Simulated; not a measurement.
# One crystal, many levels of theory: YAs (honeycomb monolayer)

What gap does each level of theory give for YAs (honeycomb monolayer), and in what time?

Method: density functionals, hybrids and G0W0, plane waves, PAW.

## 1. Starting point

The cell holds 2 atoms: 1 Y and 1 As. Cell: a = 4.699 Å, b = 4.699 Å, c = 23.200 Å, α = 90.0°, β = 90.0°, γ = 120.0°. Vacuum lies along c.

The structure was relaxed with PBE. The runs that relaxed it are not among those shown. The default PAW set here is soft_2. Its files were made with PBE. The Coulomb interaction is cut off across the vacuum.

## 2. PBE on the 6×6×1 mesh

Levels along a band path and on the mesh show where this functional puts the band edges.

This step: DFT, PBE, plane waves, PAW.

File input.yaml:

```yaml
crystal:
  lattice:
    - [4.6985374882, 0.0, 0.0]
    - [-2.3492687441, 4.0690528254, 0.0]
    - [0.0, 0.0, 23.2]
  atoms:
    - { symbol: "Y", position: [0.3333333333, 0.6666666667, 0.4999703186] }
    - { symbol: As, position: [0.6666666667, 0.3333333333, 0.5000296814] }
  periodic: [true, true, false]
kpoints:
  mp_grid: { grid: [6, 6, 1] }
  band_path:
    path:
      - [0, 0, 0]
      - [0.5, 0, 0]
      - [0.3333333333333, 0.3333333333333, 0]
      - [0, 0, 0]
    npoints: 10
hamiltonian:
  xc: pbe
scf:
  occupations: { method: fermi_dirac, width: 0.02 }
  n_extra_bands: 4
output:
  eigenvalues: true
  write_density: true
  write_potential: true
  elf: true
  volumetric_format: npy
```

Run with:

```sh
$ dft run input.yaml --threads 8 --pin off --max-ram 13824MiB --backend cpu --events-out ev --progress --plain --runs-dir out
```

Numbers of over 12 decimals in the logs are rounded to 6 here.

The program printed:

```text
scf.n_extra_bands = 4 over 13 filled bands (N_el = 26.0): the run solves 17 bands
Engine: dft, aarch64-unknown-linux-gnu
Pseudopotentials: kind: paw
Pseudopotential: Y, paw, valence charge 11, recommended cutoff 420 eV (normal), Y.paw
Pseudopotential: As, paw, valence charge 15, recommended cutoff 420 eV (normal), As.paw
Functional definition: PBE
  parameter kappa = 0.804
  parameter beta = 0.066725
  exchange = pbe_x(kappa = kappa, mu = beta*pi^2/3)
  correlation = pbe_c(beta = beta)
Crystal: 2 atoms, lattice volume = 443.551 Å³
Basis set: ecut = 420 eV, 8675 PW (Γ)
Bands: 17, of which v1, the nominal top of the filled ones, is band 13 counted from 1 (12 counted from 0)
Symmetry: 6 space group operations
Space group: P3m1 (ITA 156), of the structure as read, at distance tolerance 7.6e-5 Å
k-points: 7 of 36 (time reversal used)
Non-local potential: Y, projectors of the file, l = 0: 3, l = 1: 2, l = 2: 2, l = 3: 1
Non-local potential: As, projectors of the file, l = 0: 2, l = 1: 2, l = 2: 3, l = 3: 1
PAW form: soft (Blöchl's): semilocal exchange-correlation on the pseudo side does not see the compensation charge
PAW one-centre angular grid: Y, 590 points (default); XC on 64 Gauss nodes
PAW one-centre angular grid: As, 590 points (default); XC on 64 Gauss nodes
Initial density: superposition of atomic densities (neutral atoms: chi_scale 0, normalization atom), corrected by the library's trained network
Initial wavefunctions: pseudopotential atomic-orbital guess
Functional: x = pbe(κ = 0.804, μ = 0.219515), c = pbe(β = 0.066725)
SCF iter   1: F=—  HF=-8705.569425 eV  |F-HF|=—  |Δ(HF+E_count)|=         —  Δρ=1.04e-3  dr2=5.49e-3  ethr=1.77e-3  ⟨swp⟩=9.4  Hψ=765  notcnv=0
preconditioner: auto → Resta (q_TF=auto, 1.700 Å⁻¹)  ε∞=1.8  [insulator: Δε(μ)=1.658 eV  Ē_g=5.555 eV  σ=0.020 eV  W_gap=1.00  n_scr=42 (ndim 8)  ℏωp=5.0 eV  f_vac=0.786  D(μ)=0.00/eV (n_scr^D=0)  ε∞_Penn≈1.8  vacuum switching on, ρ_ref=2.2e-3 e/Å³]
SCF iter   2: F=—  HF=-8705.568214 eV  |F-HF|=—  |Δ(HF+E_count)|=   1.21e-3  Δρ=4.61e-4  dr2=1.00e-3  ethr=2.11e-5  ⟨swp⟩=3.6  Hψ=332  notcnv=0
SCF iter   3: F=—  HF=-8705.568729 eV  |F-HF|=—  |Δ(HF+E_count)|=   5.15e-4  Δρ=1.03e-4  dr2=8.75e-5  ethr=3.86e-6  ⟨swp⟩=2.7  Hψ=211  notcnv=0
SCF iter   4: F=—  HF=-8705.568792 eV  |F-HF|=—  |Δ(HF+E_count)|=   6.31e-5  Δρ=3.93e-5  dr2=1.15e-5  ethr=3.36e-7  ⟨swp⟩=3.0  Hψ=235  notcnv=0
SCF iter   5: F=—  HF=-8705.568799 eV  |F-HF|=—  |Δ(HF+E_count)|=   7.44e-6  Δρ=1.09e-5  dr2=1.55e-6  ethr=4.44e-8  ⟨swp⟩=3.3  Hψ=239  notcnv=0
SCF iter   6: F=—  HF=-8705.568800 eV  |F-HF|=—  |Δ(HF+E_count)|=   9.15e-7  Δρ=4.30e-6  dr2=4.48e-7  ethr=5.96e-9  ⟨swp⟩=2.6  Hψ=171  notcnv=0
SCF iter   7: F=-8705.568800 eV  HF=-8705.568800 eV  |F-HF|=4.75e-8  |Δ(HF+E_count)|=   4.93e-8  Δρ=1.86e-6  dr2=1.27e-8  ethr=3.85e-10  ⟨swp⟩=3.7  Hψ=480  notcnv=0
SCF 1 converged in 7 iterations: F = -8705.568800 eV  dr2 = 1.27e-8
[...]
NSCF: frozen V_eff on 31 k-points
WARN: The output density's exchange-correlation potential varies sharply where the density is thin. Do not read a vacuum level from v_tot or v_xc, or from such a field of the output density. On a cell that repeats whose density bears no net charge and no dipole along the vacuum's axis use v_es (v_loc + v_h of the components); under efield.dipole_correction with no amplitude use v_es + v_field, which holds any externa [...]
SCF converged after 7 iterations
Free energy (F): -8705.568800 eV
Harris-Foulkes:  -8705.568800 eV  (|F-HF|=4.75e-8)
Internal energy: -8705.568800 eV  (E = F + TS)
E sigma→0 (E₀):  -8705.568800 eV
Fermi energy:    -3.652025 eV
--- Per-component energies (eV) ---
  E_band       = -689.357217
  E_kinetic    = 407.424226
  E_local      = -19308.703434  (includes V_loc(G=0)·N_el)
  E_nonlocal   = -621.027904
  E_hartree    = 9465.701450
  E_xc         = -251.986398
  E_vxc        = -277.428307  (∫ρ·V_xc dr)
  E_paw        = -4660.451055  (= ΣΔE_a)
  E_vpaw       = 178.969773  (= ΣTr[D̂ρ^β])
  E_aug_tail   = 0.000011  (compensation charges beyond the density's cutoff)
  E_ewald      = 6263.474304
  E_smearing   = -0.000000  (= −TS)
  E_closure    = -0.000000  (closes the sum)
  Σ components = -8705.568800   (vs F -8705.568800, Δ=0.00e0)
--- Band table (eV; the first three rows and the last of 7) ---
  k-point 0: bands = [... 9 lower, -13.3483, -5.5262, -5.5262, -4.7338, -2.8293, -1.5116, -1.5116, -0.5923]
  k-point 1: bands = [... 9 lower, -13.2329, -5.7459, -5.3216, -4.7760, -2.6273, -1.5913 (-1.5913°), -1.3788, -0.1530]
  k-point 2: bands = [... 9 lower, -12.9948, -5.9988, -4.8465, -4.8229, -2.2534, -1.7394, -1.1703, -1.1537]
  k-point 6: bands = [... 9 lower, -12.8096, -5.7139, -4.8648, -4.8379, -2.4703, -2.4082, -1.9626, -0.2699]
  ° read free of the cell's end (the report's vacuum.weakly_bound_levels)
```

It took 2.3 s on 8 threads of Arm Neoverse V1, shared host; peak memory 0.74 GiB; 16 s of CPU time.

Numbers from this step:

* filled bands: 13
* gap: 1.668 eV
* valence top at: M
* conduction bottom at: Γ
* least direct gap: 1.905 eV
* cell height: 23.2 Å
* thickness between outer atoms: 0.001377 Å
* ionisation potential (top face): 4.499 eV
* electron affinity (top face): 2.832 eV

Over mesh and path the gap is 1.668 eV, from k = (0.500, 0.000, 0.000) to k = Γ. The least direct gap found is 1.905 eV, at k = Γ. The program's warnings for this run: xc potential rough in thin density.

## 3. PBE+SOC on the 6×6×1 mesh

This run has two-component orbitals with spin-orbit coupling.

This step: DFT, PBE with spin-orbit coupling, plane waves, PAW.

Edit input.yaml of step 2 so:

```diff
@@ -21,4 +21,7 @@
 scf:
-  occupations: { method: fermi_dirac, width: 0.02 }
-  n_extra_bands: 4
+  occupations: { method: fixed }
+  n_extra_bands: 8
+magnetization:
+  noncollinear: true
+  spin_orbit: true
 output:
```

The program printed:

```text
[...]
non-collinear run that drives no moment, with spin-orbit: no starting moment large enough to seed its density (crystal.atoms[].spin), no starting occupations that ask for one, no magnetisation constraint and no magnetic field, so the semilocal B_xc is pinned to zero
Crystal: 2 atoms, lattice volume = 443.551 Å³
Basis set: ecut = 420 eV, 8675 PW (Γ)
Bands: 34, of which v1, the nominal top of the filled ones, is band 26 counted from 1 (25 counted from 0)
Symmetry: 6 space group operations + 6 with time reversal
[...]
k-points: 7 of 36 (time reversal used)
Projection manifold: j_resolved (fully-relativistic pseudo-atomic orbitals)
[...]
SCF converged after 9 iterations
Magnetization: |M| = 0.0000 μB,  M = (+0.0000, +0.0000, +0.0000) μB
Absolute magnetization: 0.0000 μB (∫|m|)
  site 0: m = (+0.0000, +0.0000, +0.0000) μB, |m| = 0.0000 μB  (R = 1.12 Å)
  site 1: m = (+0.0000, +0.0000, +0.0000) μB, |m| = 0.0000 μB  (R = 1.12 Å)
Free energy (F): -8706.421791 eV
[...]
Internal energy: -8706.421791 eV  (E = F + TS)
E sigma→0 (E₀):  -8706.421791 eV
Fermi energy:    -4.492361 eV
[...]
--- Band table (eV; the first three rows and the last of 7) ---
  k-point 0: bands = [... 22 lower, -5.4713, -5.4713, -4.7308, -4.7308, -2.8296, -2.8296, -1.5311 (-1.5310°), -1.5311 (-1.5310°), ... 4 higher]
  k-point 1: bands = [... 22 lower, -5.3209, -5.3209, -4.7718, -4.7718, -2.6279, -2.6278, -1.5917 (-1.5917°), -1.5917 (-1.5916°), ... 4 higher]
  k-point 2: bands = [... 22 lower, -4.8855, -4.8854, -4.7846, -4.7846, -2.2546, -2.2546, -1.7378, -1.7378, ... 4 higher]
  k-point 6: bands = [... 22 lower, -4.9444, -4.8533, -4.8366, -4.7751, -2.5070, -2.4331, -2.4228, -2.3951, ... 4 higher]
  ° read free of the cell's end (the report's vacuum.weakly_bound_levels)
```

Elapsed: 14 s, on 8 threads; peak memory 1.9 GiB; 1.9 min of CPU time.

This step gave:

```yaml
filled_bands: 26
gap: 1.663 eV
valence_top_at: M
conduction_bottom_at: Γ
least_direct_gap: 1.901 eV
cell_height: 23.2 Å
thickness_between_outer_atoms: 0.001377 Å
ionisation_potential_top_face: 4.495 eV
electron_affinity_top_face: 2.832 eV
```

Over mesh and path the gap is 1.663 eV, from k = (0.500, 0.000, 0.000) to k = Γ. The least direct gap found is 1.901 eV, at k = Γ. PBE+SOC against PBE: 1.663 − 1.668 = −0.005 eV, with the same mesh, set of files (read in its fully relativistic form for the spin-orbit run) and cutoff, and both edges at the same k points. The program's warnings for this run: xc potential rough in thin density.

## 4. HSE06 on the 3×3×1 mesh

HSE06 mixes in a quarter of exact exchange at short range.

This step: DFT, HSE06, plane waves, PAW.

File input.yaml:

```yaml
crystal:
  lattice:
    - [4.6985374882, 0.0, 0.0]
    - [-2.3492687441, 4.0690528254, 0.0]
    - [0.0, 0.0, 23.2]
  atoms:
    - { symbol: "Y", position: [0.3333333333, 0.6666666667, 0.4999703186] }
    - { symbol: As, position: [0.6666666667, 0.3333333333, 0.5000296814] }
  periodic: [true, true, false]
kpoints:
  mp_grid: { grid: [3, 3, 1] }
  band_path:
    path: [[0.0, 0.0, 0.0], [0.5, 0.0, 0.0], [0.3333333333, 0.3333333333, 0.0]]
    npoints: 1
hamiltonian:
  xc: hse06
scf:
  occupations: { method: fixed }
  n_extra_bands: 4
  convergence: { dr2_threshold: 1.0e-10 }
output:
  eigenvalues: true
```

The program printed:

```text
[...]
davidson cushion auto → on  (no smearing: the cushion is to keep the highest requested band from converging to the state above it; pin scf.eigensolver.cushion to override)
Crystal: 2 atoms, lattice volume = 443.551 Å³
Basis set: ecut = 420 eV, 8675 PW (Γ)
Bands: 17, of which v1, the nominal top of the filled ones, is band 13 counted from 1 (12 counted from 0)
Symmetry: 6 space group operations
[...]
k-points: 3 of 9 (time reversal used)
[...]
Internal energy: -8709.425487 eV  (E = F + TS)
E sigma→0 (E₀):  -8709.425487 eV
Fermi energy:    -5.197813 eV
[...]
--- Band table (eV) ---
  k-point 0: bands = [... 9 lower, -14.7114, -6.1357, -6.1357, -5.1978, -2.5203, -0.9812, -0.9812, -0.2961]
  k-point 1: bands = [... 9 lower, -14.3027, -6.6443, -5.3718, -5.2775, -1.8286, -1.2579, -0.8350, -0.8157]
  k-point 2: bands = [... 9 lower, -14.0893, -6.3242, -5.4640, -5.2592, -2.2201, -2.0621, -1.4547, 0.2689]
  the weakly bound empty levels are not read free of the cell's end (exact_exchange)
[key lines of the parts left out:]
Free energy (F): -8709.425487 eV
```

It took 15 s on 8 threads; peak memory 1.1 GiB; 93 s of CPU time.

Numbers from this step:

```yaml
gap: 2.512 eV
valence_top_at: M
conduction_bottom_at: Γ
least_direct_gap: 2.678 eV
ionisation_potential_top_face: 5.035 eV
electron_affinity_top_face: 2.523 eV
exact_exchange_fraction: 0.25
```

Over mesh and listed points the gap is 2.512 eV, from k = (0.500, 0.000, 0.000) to k = Γ. The least direct gap found is 2.678 eV, at k = Γ. On the 3×3×1 mesh alone the same run gives 2.678 eV, so that mesh misses an edge of HSE06: 2.678 − 2.512 = +0.166 eV. HSE06 against PBE: 2.512 − 1.668 = +0.844 eV. The runs also differ in mesh (6×6×1 and 3×3×1), so how much of this comes from the functional alone is not known.

## 5. PBE0 on the 3×3×1 mesh

PBE0 mixes in a quarter of exact exchange at all distances.

This step: DFT, PBE0, plane waves, PAW.

Edit input.yaml of step 4 so:

```diff
@@ -15,3 +15,3 @@
 hamiltonian:
-  xc: hse06
+  xc: pbe0
 scf:
@@ -19,3 +19,2 @@
   n_extra_bands: 4
-  convergence: { dr2_threshold: 1.0e-10 }
 output:
```

The program printed:

```text
[...]
Crystal: 2 atoms, lattice volume = 443.551 Å³
Basis set: ecut = 420 eV, 8675 PW (Γ)
Bands: 17, of which v1, the nominal top of the filled ones, is band 13 counted from 1 (12 counted from 0)
Symmetry: 6 space group operations
[...]
k-points: 3 of 9 (time reversal used)
[...]
SCF iter   1: F=—  HF=-8705.592608 eV  |F-HF|=—  |Δ(HF+E_count)|=         —  Δρ=1.07e-3  dr2=7.02e-3  ethr=1.77e-3  ⟨swp⟩=9.3  Hψ=229  notcnv=0
[...]
Internal energy: -8709.143420 eV  (E = F + TS)
E sigma→0 (E₀):  -8709.143420 eV
Fermi energy:    -5.578564 eV
[...]
--- Band table (eV) ---
  k-point 0: bands = [... 9 lower, -15.1409, -6.5324, -6.5324, -5.5786, -2.1804, -0.6105, -0.6105, -0.0901]
  k-point 1: bands = [... 9 lower, -14.7285, -7.0464, -5.7437, -5.6580, -1.4651, -0.8909, -0.4818, -0.4675]
  k-point 2: bands = [... 9 lower, -14.5130, -6.7011, -5.8486, -5.6371, -1.8845, -1.7166, -1.0781, 0.6364]
  the weakly bound empty levels are not read free of the cell's end (exact_exchange)
[key lines of the parts left out:]
Free energy (F): -8709.143420 eV
```

Elapsed: 15 s, on 8 threads; peak memory 1.1 GiB; 91 s of CPU time.

This step gave:

| Property | Result |
| --- | --- |
| gap | 3.196 eV |
| valence top at | M |
| conduction bottom at | Γ |
| least direct gap | 3.398 eV |
| ionisation potential (top face) | 5.378 eV |
| electron affinity (top face) | 2.183 eV |
| exact-exchange fraction | 0.25 |

Over mesh and listed points the gap is 3.196 eV, from k = (0.500, 0.000, 0.000) to k = Γ. The least direct gap found is 3.398 eV, at k = Γ. On the 3×3×1 mesh alone the same run gives 3.398 eV, so that mesh misses an edge of PBE0: 3.398 − 3.196 = +0.202 eV. PBE0 against HSE06: 3.196 − 2.512 = +0.684 eV, with the same mesh, files and cutoff, and both edges at the same k points.

## 6. G0W0@PBE, 6×6×1 mesh, 589 empty bands, screening to 70 eV

G0W0 replaces the xc potential by a self-energy built once from the orbitals of the start. Levels are corrected in the window of bands that the input names, at points of the mesh.

This step: G0W0 on PBE, plane waves, PAW.

File input.yaml:

```yaml
crystal:
  lattice:
    - [4.6985374882, 0.0, 0.0]
    - [-2.3492687441, 4.0690528254, 0.0]
    - [0.0, 0.0, 23.2]
  atoms:
    - { symbol: "Y", position: [0.3333333333, 0.6666666667, 0.4999703186] }
    - { symbol: As, position: [0.6666666667, 0.3333333333, 0.5000296814] }
  periodic: [true, true, false]
kpoints:
  mp_grid: { grid: [6, 6, 1] }
hamiltonian:
  xc: pbe
scf:
  occupations: { method: fixed }
  convergence: { dr2_threshold: 1.0e-10 }
gw:
  n_empty_bands: 589
  ecut_chi: 70.0
  qp_bands: [v2, c2]
  qp_kpoints: band_edges
  screening: { model: contour_deformation }
```

The program printed:

```text
[...]
Crystal: 2 atoms, lattice volume = 443.551 Å³
Basis set: ecut = 420 eV, 8675 PW (Γ)
Bands: 17, of which v1, the nominal top of the filled ones, is band 13 counted from 1 (12 counted from 0)
Symmetry: 6 space group operations
[...]
k-points: 7 of 36 (time reversal used)
[...]
1    15     -1.5915    -7.7497    -4.6958   -13.3863  0.6884    -0.5971    -0.6506  root
[...]
6    12     -4.8650   -14.4041     1.4966   -11.9139  0.7280    -5.8985    -5.8585  root
     6    13     -4.8380   -13.1911     0.9907   -11.3155  0.7137    -5.7543    -5.7229  root
     6    14     -2.4705    -8.8915    -3.4292   -13.2421  0.7325    -1.5213    -1.5490  root
     6    15     -2.4084    -6.6429    -3.7723   -11.2555  0.7260    -1.5402    -1.5680  root
[key lines of the parts left out:]
SCF converged after 9 iterations
Free energy (F): -8705.568800 eV
Fermi energy:    -4.496954 eV
```

The job ended after 4.4 min (8 threads; peak memory 10 GiB).

This step gave:

```
bands summed                                    : 602
plane waves in the screening matrix             : 589
G0W0 gap over the corrected points              : 3.045 eV
k of the valence top                            : 0, -0.5, 0
k of the conduction bottom                      : 0, 0, 0
starting gap on the mesh                        : 1.668 eV
Z at the valence top                            : 0.7253
Z at the conduction bottom                      : 0.7554
least direct G0W0 gap over the corrected points : 3.531 eV
```

Over all 7 irreducible mesh points the G0W0 gap is 3.045 eV, from k = (0.000, -0.500, 0.000) to k = Γ. The PBE gap of this run on the mesh is 1.668 eV. The two states that bound the G0W0 gap lie that far apart at the start, so the correction of the gap is 3.045 − 1.668 = +1.377 eV.

[end of part 1 of 2]

[Paths, hosts, dates, memory and timing lines, banners, echoed tables and standing remarks are left out of the program output.]

[Logs are printed without paths, hosts, clocks, repeated set-up lines and the standing remarks that a program may print on its own settings, such as how far it seeks lower states.]

[Runs of the session that timed out or met a known fault of the program may be left out.]

[Cells called generated may have been cut or substituted from an entry of the Crystallography Open Database or the Materials Project.]

[Hosts, paths, dates, database ids (printed as entryN), source tags and the programs' standing remarks are cut or masked in the printed files.]
